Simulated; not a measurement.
# Pt(111) / 5.0 Å vacuum / Pt(111): how fine must the k-mesh be?, part 2 of 2

Aim: the cost and the error of coarse meshes across the current in Pt(111) / 5.0 Å vacuum / Pt(111).

unnamed code; plane-wave DFT, PBE, PAW files; density and current solved under bias between two reservoirs (Landauer), atoms on ideal sites.

So far. Step 4 (Transmission mesh of span 50 Å): The biased cycles converged, and the potential of a lead differs from one period to the next by at most 27 meV, within some hundredths of an eV as wanted.

## 5. Transmission mesh of span 90 Å

This rung takes 12×12 points for the density and 38×38 for the transmission; the ladder names a rung by the width, 90 Å, that the transmission's count times the spacing of lattice rows has to reach.

The input, input.yaml:

```yaml
crystal:
  lattice:
    - [2.7731313745, 0.0, 0.0]
    - [-1.3865656872, 2.4016022183, 0.0]
    - [0.0, 0.0, 64.2850457142]
  atoms:
    - { symbol: Pt, position: [0.0, 0.0, 0.1088900213] }
    - { symbol: Pt, position: [0.3333333333, 0.6666666667, 0.1441120899] }
    - { symbol: Pt, position: [0.6666666667, 0.3333333333, 0.1793341584] }
    - { symbol: Pt, position: [0.0, 0.0, 0.2145562269] }
    - { symbol: Pt, position: [0.3333333333, 0.6666666667, 0.2497782955] }
    - { symbol: Pt, position: [0.6666666667, 0.3333333333, 0.285000364] }
    - { symbol: Pt, position: [0.0, 0.0, 0.3202224325] }
    - { symbol: Pt, position: [0.3333333333, 0.6666666667, 0.3554445011] }
    - { symbol: Pt, position: [0.6666666667, 0.3333333333, 0.3906665696] }
    - { symbol: Pt, position: [0.0, 0.0, 0.4258886381] }
    - { symbol: Pt, position: [0.3333333333, 0.6666666667, 0.4611107067] }
    - { symbol: Pt, position: [0.0, 0.0, 0.5388892933] }
    - { symbol: Pt, position: [0.3333333333, 0.6666666667, 0.5741113619] }
    - { symbol: Pt, position: [0.6666666667, 0.3333333333, 0.6093334304] }
    - { symbol: Pt, position: [0.0, 0.0, 0.6445554989] }
    - { symbol: Pt, position: [0.3333333333, 0.6666666667, 0.6797775675] }
    - { symbol: Pt, position: [0.6666666667, 0.3333333333, 0.714999636] }
    - { symbol: Pt, position: [0.0, 0.0, 0.7502217045] }
    - { symbol: Pt, position: [0.3333333333, 0.6666666667, 0.7854437731] }
    - { symbol: Pt, position: [0.6666666667, 0.3333333333, 0.8206658416] }
    - { symbol: Pt, position: [0.0, 0.0, 0.8558879101] }
    - { symbol: Pt, position: [0.3333333333, 0.6666666667, 0.8911099787] }
kpoints:
  mp_grid: { grid: [12, 12, 1] }
hamiltonian:
  xc: pbe
scf:
  occupations: { method: fermi_dirac, width: 0.1 }
  max_iter: 80
output:
  current_voltage:
    leads: [[4, 5], [15, 16]]
    bias: [0.5]
    kmesh: [38, 38]
    de: 0.036
    electrode_ends: [10, 11]
  write_potential: true
  write_density: true
  volumetric_format: npy
```

Started as:

```sh
$ dft run input.yaml --threads 4 --pin off --max-ram 15360MiB --backend cpu --events-out ev --progress --plain --runs-dir out
```

Numbers of over 12 decimals in the logs are rounded to 6 here.

Output:

```text
[...]
Crystal: 22 atoms, lattice volume = 428.136 Å³
Basis set: ecut = 420 eV, 8435 PW (Γ)
Bands: 238, of which v1, the nominal top of the filled ones, is band 198 counted from 1 (197 counted from 0)
Symmetry: 12 space group operations
[...]
k-points: 19 of 144
[...]
SCF iter   1: F=—  HF=-275504.568138 eV  |F-HF|=—  |Δ(HF+E_count)|=         —  Δρ=1.83e-2  dr2=6.41e1  ethr=1.77e-3  ⟨swp⟩=7.1  Hψ=17319  notcnv=0  defer=159
[...]
SCF iter  11: F=-275504.346584 eV  HF=-275504.346584 eV  |F-HF|=1.71e-8  |Δ(HF+E_count)|=   2.85e-8  Δρ=1.50e-6  dr2=2.26e-8  ethr=2.53e-11  ⟨swp⟩=12.4  Hψ=17322  notcnv=0
SCF 1 converged in 11 iterations: F = -275504.346584 eV  dr2 = 2.26e-8
[...]
bias +0 V, iteration  1: dr2 1.81e-1 eV, mean Fermi level 16.8482 eV
bias +0 V, iteration  2: dr2 3.51e-3 eV, mean Fermi level 16.8464 eV
bias +0 V, iteration  3: dr2 2.27e-3 eV, mean Fermi level 16.8492 eV
bias +0 V, iteration  4: dr2 3.90e-4 eV, mean Fermi level 16.8492 eV
bias +0 V, iteration  5: dr2 3.91e-5 eV, mean Fermi level 16.8492 eV
bias +0 V, iteration  6: dr2 5.17e-6 eV, mean Fermi level 16.8491 eV
bias +0 V, iteration  7: dr2 1.31e-6 eV, mean Fermi level 16.8492 eV
bias +0 V, iteration  8: dr2 1.82e-7 eV, mean Fermi level 16.8491 eV
bias +0 V, iteration  9: dr2 2.38e-8 eV, mean Fermi level 16.8491 eV
bias +0.5 V, iteration  1: dr2 1.79e3 eV, mean Fermi level 16.8797 eV
bias +0.5 V, iteration  2: dr2 3.55e2 eV, mean Fermi level 16.8538 eV
bias +0.5 V, iteration  3: dr2 5.27e-1 eV, mean Fermi level 16.8487 eV
bias +0.5 V, iteration  4: dr2 1.64e-1 eV, mean Fermi level 16.8500 eV
bias +0.5 V, iteration  5: dr2 2.42e-3 eV, mean Fermi level 16.8499 eV
bias +0.5 V, iteration  6: dr2 4.25e-4 eV, mean Fermi level 16.8498 eV
bias +0.5 V, iteration  7: dr2 3.84e-5 eV, mean Fermi level 16.8498 eV
bias +0.5 V, iteration  8: dr2 1.03e-5 eV, mean Fermi level 16.8497 eV
bias +0.5 V, iteration  9: dr2 5.15e-7 eV, mean Fermi level 16.8497 eV
bias +0.5 V, iteration 10: dr2 7.95e-8 eV, mean Fermi level 16.8497 eV
transmission: 560 of 5600 steps passed
transmission: 1120 of 5600 steps passed
[...]
transmission: 5600 of 5600 steps passed
[...]
SCF converged after 11 iterations
Free energy (F): -275504.346584 eV
[...]
Internal energy: -275503.172062 eV  (E = F + TS)
E sigma→0 (E₀):  -275503.759323 eV
Entropy (-TS):   -1.174523 eV (-53.387 meV/atom)
Fermi energy:    16.843884 eV
[...]
--- Band table (eV; the first three rows and the last of 19) ---
  k-point 0: bands = [... 194 lower, 15.6045, 15.6045, 15.6784, 15.7480, 15.9140, 15.9140, 15.9141, 15.9141, ... 36 higher]
  k-point 1: bands = [... 194 lower, 15.6272, 15.6349, 15.6350, 15.7016, 15.7633, 15.8682, 15.9317, 15.9319, ... 36 higher]
  k-point 2: bands = [... 194 lower, 15.5381, 15.5936, 15.6982, 15.6983, 15.9653, 15.9655, 15.9983, 16.0538, ... 36 higher]
  k-point 18: bands = [... 194 lower, 16.6663, 16.6663, 16.6673, 16.6673, 21.2637, 21.2637, 21.2646, 21.2646, ... 36 higher]
--- Current–voltage curve ---
[...]
electrodes : end at 29.64 and 34.64 Å
  density    : 252 bands, filled at a thermal energy of 1.000e-1 eV; current at 300 K
[...]
At 0 V the conductance is 2.7054e-6 S, 4.0621e13 S/m².
```

Run time: 11 min. Hardware: 4 threads of Arm Neoverse V1, shared host; peak memory 3.8 GiB.

This step gave:

- free energy: -275504.3466 eV
- energy at zero smearing: -275503.7593 eV
- Fermi energy: 16.84 eV
- conductance at 0 V: 4.06e13 S/m²
- conductance at 0 V per cell: 0.03492 G₀
- current at 0.5 V: 1.35e-6 A
- voltage drop at 0.5 V: 0.4947 V
- I/V at the lowest positive bias, per cell: 0.03477 G₀

Cell area 6.660 Å². Table of current through one cell, I by bias:

| bias (V) | current through one cell, I (μA) |
| --- | --- |
| 0.000 | 0 |
| 0.500 | 1.35 |

Curves for up to five of the biases; the window between the two Fermi levels is ±V/2. Table of transmission per spin, zone mean by energy, zero at the mean Fermi level; read off at these points:

| energy (eV) | 0 V | 0.5 V |
| --- | --- | --- |
| -0.540 | - | 0.0516 |
| -0.504 | - | 0.0509 |
| -0.468 | - | 0.0538 |
| -0.432 | - | 0.0515 |
| -0.396 | - | 0.0469 |
| -0.360 | - | 0.0461 |
| -0.324 | - | 0.0441 |
| -0.288 | 0.0526 | 0.0426 |
| -0.252 | 0.0495 | 0.0420 |
| -0.216 | 0.0531 | 0.0386 |
| -0.180 | 0.0499 | 0.0375 |
| -0.144 | 0.0453 | 0.0382 |
| -0.108 | 0.0426 | 0.0382 |
| -0.072 | 0.0391 | 0.0371 |
| -0.036 | 0.0393 | 0.0370 |
| 0.000 | 0.0353 | 0.0356 |
| 0.036 | 0.0308 | 0.0343 |
| 0.072 | 0.0295 | 0.0326 |
| 0.108 | 0.0295 | 0.0312 |
| 0.144 | 0.0287 | 0.0302 |
| 0.180 | 0.0287 | 0.0298 |
| 0.216 | 0.0292 | 0.0292 |
| 0.252 | 0.0290 | 0.0281 |
| 0.288 | 0.0289 | 0.0278 |
| 0.324 | - | 0.0282 |
| 0.360 | - | 0.0285 |
| 0.396 | - | 0.0288 |
| 0.432 | - | 0.0289 |
| 0.468 | - | 0.0289 |
| 0.504 | - | 0.0291 |
| 0.540 | - | 0.0294 |

Open channels of the leads at 0 V, zone mean against energy, zero at the Fermi level:

| energy (eV) | channels left | channels right |
| --- | --- | --- |
| -0.288 | 1.92 | 1.92 |
| -0.252 | 2 | 2 |
| -0.216 | 2.06 | 2.06 |
| -0.180 | 2.05 | 2.05 |
| -0.144 | 2.02 | 2.02 |
| -0.108 | 1.95 | 1.95 |
| -0.072 | 1.88 | 1.88 |
| -0.036 | 1.81 | 1.81 |
| 0.000 | 1.76 | 1.76 |
| 0.036 | 1.63 | 1.63 |
| 0.072 | 1.50 | 1.50 |
| 0.108 | 1.42 | 1.42 |
| 0.144 | 1.27 | 1.27 |
| 0.180 | 1.20 | 1.20 |
| 0.216 | 1.14 | 1.14 |
| 0.252 | 1.09 | 1.09 |
| 0.288 | 1.02 | 1.02 |

Table of Hartree potential energy less that at 0 V, planar mean, 0.5 V by z:

| z (Å) | Hartree potential energy less that at 0 V, planar mean, 0.5 V (eV) |
| --- | --- |
| 0 | -9.3e-4 |
| 2 | 0.0910 |
| 4 | 0.183 |
| 6 | 0.249 |
| 8 | 0.250 |
| 10 | 0.250 |
| 12 | 0.250 |
| 14 | 0.250 |
| 16 | 0.250 |
| 18 | 0.249 |
| 20 | 0.247 |
| 22 | 0.247 |
| 24 | 0.247 |
| 26 | 0.247 |
| 28 | 0.246 |
| 30 | 0.244 |
| 32 | 0.0254 |
| 34 | -0.244 |
| 36 | -0.244 |
| 38 | -0.247 |
| 40 | -0.247 |
| 42 | -0.247 |
| 44 | -0.248 |
| 46 | -0.249 |
| 48 | -0.249 |
| 50 | -0.249 |
| 52 | -0.249 |
| 54 | -0.249 |
| 56 | -0.249 |
| 58 | -0.249 |
| 60 | -0.196 |
| 62 | -0.106 |
| 64 | -0.0140 |

The conductance at 0 V is 4.1e13 S/m², 1.8 % over the 4.0e13 S/m² of the last finished run.

## 6. The ladder

This step: plane-wave DFT, PBE, PAW files; density and current solved under bias between two reservoirs (Landauer), atoms on ideal sites; current against the mesh across the current.

Table of current at 0.5 V by span of the transmission's mesh:

| span of the transmission's mesh (Å) | current at 0.5 V (μA) |
| --- | --- |
| 12.0 | 1.10 |
| 25.0 | 1.23 |
| 50.0 | 1.38 |
| 90.0 | 1.35 |

The conductance at 0 V by span of the transmission's mesh:

| span of the transmission's mesh (Å) | conductance at 0 V (S/m²) |
| --- | --- |
| 12.0 | 3.3e13 |
| 25.0 | 3.6e13 |
| 50.0 | 4.0e13 |
| 90.0 | 4.1e13 |

## 7. Summary of results

| Quantity | Value |
| --- | --- |
| current at 0.5 V, least span asked of the mesh across the current 50 Å | 1.376 µA |
| current at 0.5 V, least span asked of the mesh across the current 90 Å | 1.347 µA |

In words: Over the ladder the current at 0.5 V spans 25 %. Against the dearest finished run (11 min), the cheapest (2 min) is 18 % off in the current and the next-dearest (5.2 min) 2.2 %. The dearest run is a reference, not a converged limit. Both meshes change along the ladder, but the two middle rungs share the density's mesh: between them the current moves by 12 %, the effect of the transmission's mesh alone. On every other k-point the current of the dearest run differs by up to 3.0 % (at 0.5 V), a sign, though no proof, that the mesh serves. The drop across the junction at 0.5 V runs from 0.495 to 0.496 V, and the leads' misfit from 23 to 27 meV. Spin-orbit coupling is left out, which matters for Pt.

[Logs are printed without paths, hosts, clocks, repeated set-up lines and the standing remarks that a program may print on its own settings, such as how far it seeks lower states.]

[Hosts, paths, dates, database ids (printed as entryN), source tags and the programs' standing remarks are cut or masked in the printed files.]
